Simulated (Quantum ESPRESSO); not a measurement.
# The (110) face of zinc-blende AlAs (10-atom slab): surface electronic structure, part 2 of 2

How far below the vacuum do the levels of the (110) face of zinc-blende AlAs (10-atom slab) lie, and where along the normal do they sit?

Quantum ESPRESSO 7.5; DFT, PBEsol, plane waves, ultrasoft GBRV pseudopotentials, scalar-relativistic.

So far: Starting point; Relaxing the atoms; Self-consistent run; Planar potential and vacuum level; Projected DOS and spectra.

## (6) Bands by layer

The bands are solved at chosen points on the fixed potential, and their plane-wave coefficients give each state's share by layer.

File bands.in:

```
&control
  calculation = 'bands'
  prefix = 'pes'
  outdir = './tmp'
  pseudo_dir = './pp'
  verbosity = 'high'
/
&system
  ibrav = 0
  nat = 10
  ntyp = 2
  ecutwfc = 40.0
  ecutrho = 200.0
  occupations = 'smearing'
  nbnd = 35
  smearing = 'fd'
  degauss = 0.00147
/
&electrons
  conv_thr = 6e-08
  mixing_beta = 0.3
  electron_maxstep = 120
  mixing_mode = 'local-TF'
  diago_full_acc = .true.
/
ATOMIC_SPECIES
As 74.9216 as_pbesol_v1.uspp.F.UPF
Al 26.9815 al_pbesol_v1.uspp.F.UPF
CELL_PARAMETERS angstrom
 4.002931360 0.000000000 0.000000000
 0.000000000 5.661001570 0.000000000
 0.000000000 0.000000000 22.305862650
ATOMIC_POSITIONS crystal
As 0.500000000 0.280259040 0.690258940
Al 0.000000000 0.075070490 0.657926200
Al 0.500000000 0.490324790 0.593643220
As 0.000000000 0.742708740 0.589544760
Al 0.000000000 0.000000000 0.500000000
As 0.500000000 0.250000000 0.500000000
Al 0.500000000 0.490324790 0.406356780
As 0.000000000 0.742708740 0.410455240
Al 0.000000000 0.075070490 0.342073800
As 0.500000000 0.280259040 0.309741060
K_POINTS crystal
48
 0.50000000 0.00000000 0.00000000 1
 0.46428571 0.00000000 0.00000000 1
 0.42857143 0.00000000 0.00000000 1
 0.39285714 0.00000000 0.00000000 1
 0.35714286 0.00000000 0.00000000 1
 0.32142857 0.00000000 0.00000000 1
 ! [... 40 more points ...]
 0.50000000 0.10000000 0.00000000 1
 0.50000000 0.05000000 0.00000000 1
```

Run with:

```
$ OMP_NUM_THREADS=1 mpirun -n 4 pw.x -nk 4 -in bands.in > bands.out
```

It took 1.9 min on 4 MPI ranks of Intel Xeon 6975P-C (Granite Rapids), shared host; 7.6 min of CPU time.

A(k,E), total over k along the path and E. Zero: valence-band maximum.

Ten even steps from '0' (0.0 eV⁻¹) to '9' (8.0 eV⁻¹), each cell a mean:
```
002147886676666677437944542000
332335445556654456543356543543
544233464442235555443233332345
023646522223332245564434232100
344433333444333332212222346743
321022233334446532123222100033
121320123222110000000122233211
012000000000000000000000001210
100000000000000000000000000011
000001135544210011111000000000
223333555445788865544443334322
666644433345679985564334445566
343334444443320046201454443133
223345664434210001663322336732
332343100012211221023333421233
002332333310011113400000000000
122222100011222121133000000000
875322222222222222343544456788
110011122211121111112343442211
000000000000000000000011100000
000000000000000000000000000000
000000000000000000000000000000
```
Columns: k along the path (Å⁻¹) from 0 to 2.68; rows upwards: E (eV) from -7.36 to 5.43.

A(k,E), top over k along the path and E. Zero: valence-band maximum.

Ten even steps from '_' (0.01 eV⁻¹) to '@' (2.60 eV⁻¹), each cell a mean:
```
____::..++%%%%%%****##++++****####%%==::##%%====++++--______
==----==--++====++++++****++====++**++==----++++==--==++++==
**++==::----==++======------++**++++====--::::::--::::--==**
__::==**==++++::......------::::++++++**========----::..____
------------======++============--::--..::::::::--==**##==--
--::..__::--::--======++++++**++==::::--==--::::::______::--
::::::==::__..::----::::....______________..::::::==--::::::
__..::______________________________________________..::..__
..______________________________________________________....
__________....--++++====::..____............________________
----==----==++++++==++++##%%@@@@**++++++++++====--==++==----
##%%%%##++==++--====++**##%%@@@@@@**++**==--==++++++++**####
----::::--====++======::::::____--**::__::==++======::..::--
....::----++**++====----::..______..****==--::::----++++::..
----::--==--..______..::::....::::..__::----------::..::----
____::----::--::::--..____....::::--==..____________________
..::--::::....______....::::::::::....==--..________________
%%##++--::::::::::::::::............::----++======++##%%%%%%
__________..............................::--========::....__
______________________________________________....__________
____________________________________________________________
____________________________________________________________
```
Columns: k along the path (Å⁻¹) from 0 to 2.68; rows upwards: E (eV) from -7.36 to 5.43.

A(k,E), middle over k along the path and E. Zero: valence-band maximum.

Ten even steps from '0' (0.01 eV⁻¹) to '9' (2.72 eV⁻¹), each cell a mean:
```
001024443344455566437954532000
221223435556554456433367653432
433234474331123444332344333334
012545523333321134564322122100
344432222233322221101222345742
531011111112334421111100000034
000210012222110000000011111000
001000000000000000000000000100
100000000000000000000000000001
000000124433210011100000000000
111112444344566655432222222111
333333321113469974465322223333
555434324443431155101354443145
544444563334210001652222347965
221233100011111221024445531122
003332333310000012200000000000
121122100011111111122000000000
765322111123333333554443345567
111112233321121122112342333211
000000000000000000000012100000
000000000000000000000000000000
000000000000000000000000000000
```
Columns: k along the path (Å⁻¹) from 0 to 2.68; rows upwards: E (eV) from -7.36 to 5.43.

Peaks of A(k,E) at the labelled points: for each region the eleven nearest the zero at most, each over 6 % of that point's highest, and the highest may be left out; weight and spread sum the levels within three half widths or 0.3 eV, so near peaks share levels. Peaks of the spectral function, the first 40 of 132 rows:

```csv
point,weight on,E (eV),A (1/eV),weight near the peak,rms spread of levels (eV)
X,total,-2.46,6.653,1,0
X,total,-1.98,12.46,2,0.007
X,total,-1.4,9.921,3,0.073
X,total,-1.28,8.232,3,0.073
X,total,-0.94,6.667,1,0
X,total,-0.54,6.391,1,0
X,total,0.68,6.434,1,0
X,total,1.46,6.477,1,0
X,total,2.34,8.503,2,0.038
X,total,2.38,8.563,2,0.038
X,total,2.78,6.833,2,0.125
X,top,-2.46,0.633,0.084,0
X,top,-1.98,2.883,0.458,0.007
X,top,-1.4,4.228,1.154,0.068
X,top,-1.28,2.648,1.154,0.068
X,top,-0.94,3.166,0.483,0
X,top,-0.54,2.633,0.412,0
X,top,0.68,2.287,0.355,0
X,top,1.46,2.839,0.44,0
X,top,2.32,2.344,0.525,0.038
X,top,2.38,2.18,0.525,0.038
X,top,2.78,1.893,0.689,0.123
X,middle,-2.88,1.405,0.491,0.111
X,middle,-2.46,5.18,0.803,0
X,middle,-1.98,6.169,1.001,0.007
X,middle,-1.44,1.525,0.634,0.079
X,middle,-1.28,2.686,0.634,0.079
X,middle,-0.54,1.076,0.168,0
X,middle,0.68,1.504,0.234,0
X,middle,1.46,0.643,0.095,0
X,middle,2.38,4.123,0.931,0.038
X,middle,2.78,2.598,0.527,0.11
X,middle,3.02,1.015,0.527,0.11
Γ,total,-2.4,7.035,2,0.095
Γ,total,-1.98,12.29,2,0.008
Γ,total,-1.42,9.482,2,0.031
Γ,total,-0.78,6.784,1,0
Γ,total,-0.46,7.915,3,0.09
Γ,total,-0.34,8.894,3,0.09
Γ,total,-0.26,8.27,4,0.17
```

States with weight above 0.08 nearest the zero at X of the zone, within the window kept, -5.8 to 5.5 eV (levels that the program groups as degenerate share a row):

```csv
E (eV),"weight, total","weight, top","weight, middle"
-1.99,1.00,0.22,0.55
-1.98,1.00,0.24,0.45
-1.45,1.00,0.41,0.17
-1.38,1.00,0.46,0.07
-1.27,1.00,0.28,0.39
-0.93,1.00,0.48,0.03
-0.55,1.00,0.41,0.17
0.69,1.00,0.35,0.23
1.46,1.00,0.44,0.10
2.32,1.00,0.29,0.41
```

States with weight above 0.08 nearest the zero at Γ of the zone, within the window kept, -5.8 to 5.5 eV (levels that the program groups as degenerate share a row):

```csv
E (eV),"weight, total","weight, top","weight, middle"
-1.98,1.00,0.24,0.48
-1.46,1.00,0.43,0.10
-1.40,1.00,0.39,0.18
-0.78,1.00,0.33,0.33
-0.46,1.00,0.35,0.27
-0.34,1.00,0.33,0.30
-0.24,1.00,0.42,0.11
0.00,1.00,0.27,0.40
1.51,1.00,0.30,0.36
1.92,1.00,0.39,0.21
```

States with weight above 0.08 nearest the zero at Y of the zone, within the window kept, -5.8 to 5.5 eV (levels that the program groups as degenerate share a row):

```csv
E (eV),"weight, total","weight, top","weight, middle"
-1.45,1.00,0.24,0.50
-1.26,1.00,0.21,0.54
-1.20,1.00,0.35,0.27
-1.14,1.00,0.26,0.41
-1.01,1.00,0.38,0.20
-1.00,1.00,0.43,0.10
-0.79,1.00,0.42,0.10
-0.71,1.00,0.36,0.27
-0.56,1.00,0.39,0.21
-0.51,1.00,0.28,0.43
```

States with weight above 0.08 nearest the zero at S of the zone, within the window kept, -5.8 to 5.5 eV (levels that the program groups as degenerate share a row):

```csv
E (eV),"weight, total","weight, top","weight, middle"
-2.52,1.00,0.35,0.24
-2.13,1.00,0.26,0.47
-1.65,1.00,0.31,0.34
-1.54,1.00,0.44,0.10
-1.51,1.00,0.30,0.35
-1.08,1.00,0.43,0.12
-0.49,1.00,0.35,0.26
-0.43,1.00,0.39,0.21
1.62,1.00,0.39,0.19
2.48,1.00,0.42,0.13
```

## (7) Summary of results

| Quantity | Value |
| --- | --- |
| ionisation potential | 5.36 eV |
| electron affinity (Kohn–Sham) | 4.67 eV |
| states held at the top | -0.93 eV at X (48 % on each face) |

What this shows: The valence top of the (110) face of zinc-blende AlAs (10-atom slab) lies 5.36 eV below the vacuum and the lowest empty level 4.67 eV. The gap on the path is indirect, from Γ to X. 1 level of weight over 0.3 between −3.0 and 3.0 eV at the labelled points keeps to the outer layers (over 36 % in the top region, under 6 % in the middle), as surface states do; it lies at -0.93 eV (X). At 21.2 eV the valence spectrum has its highest listed peaks within 10.8 eV at 1.2 eV (As 4p) and 4.9 eV (As 4p). At 1486.7 eV the valence spectrum has its highest listed peaks within 11.6 eV at 1.2 eV (As 4p), 4.9 eV (As 4p) and 10.1 eV (As 4s). The shell named is the one with most of the intensity, cross sections included, not always the one with most states there. In the main run, from 1486.7 eV towards hard X-rays the As 4s share grows by 32 points, as its cross section falls more slowly with photon energy than those of the shells it gains on. The slab's own atoms span 8.5 Å, so bulk bands appear as a few quantum-well levels, and states of the two faces can mix. The affinity uses the Kohn–Sham gap, which is too small, so the true affinity is lower and the true ionisation potential usually higher.

[Logs are printed without paths, hosts, clocks, repeated set-up lines and the standing remarks that a program may print on its own settings, such as how far it seeks lower states.]

[Hosts, paths, dates, database ids (printed as entryN), source tags and the programs' standing remarks are cut or masked in the printed files.]

[Maps of the electrostatic potential energy from the unnamed code leave out the sawtooth potential of an applied field or a dipole correction, so their vacuum need not be flat; work functions include it.]
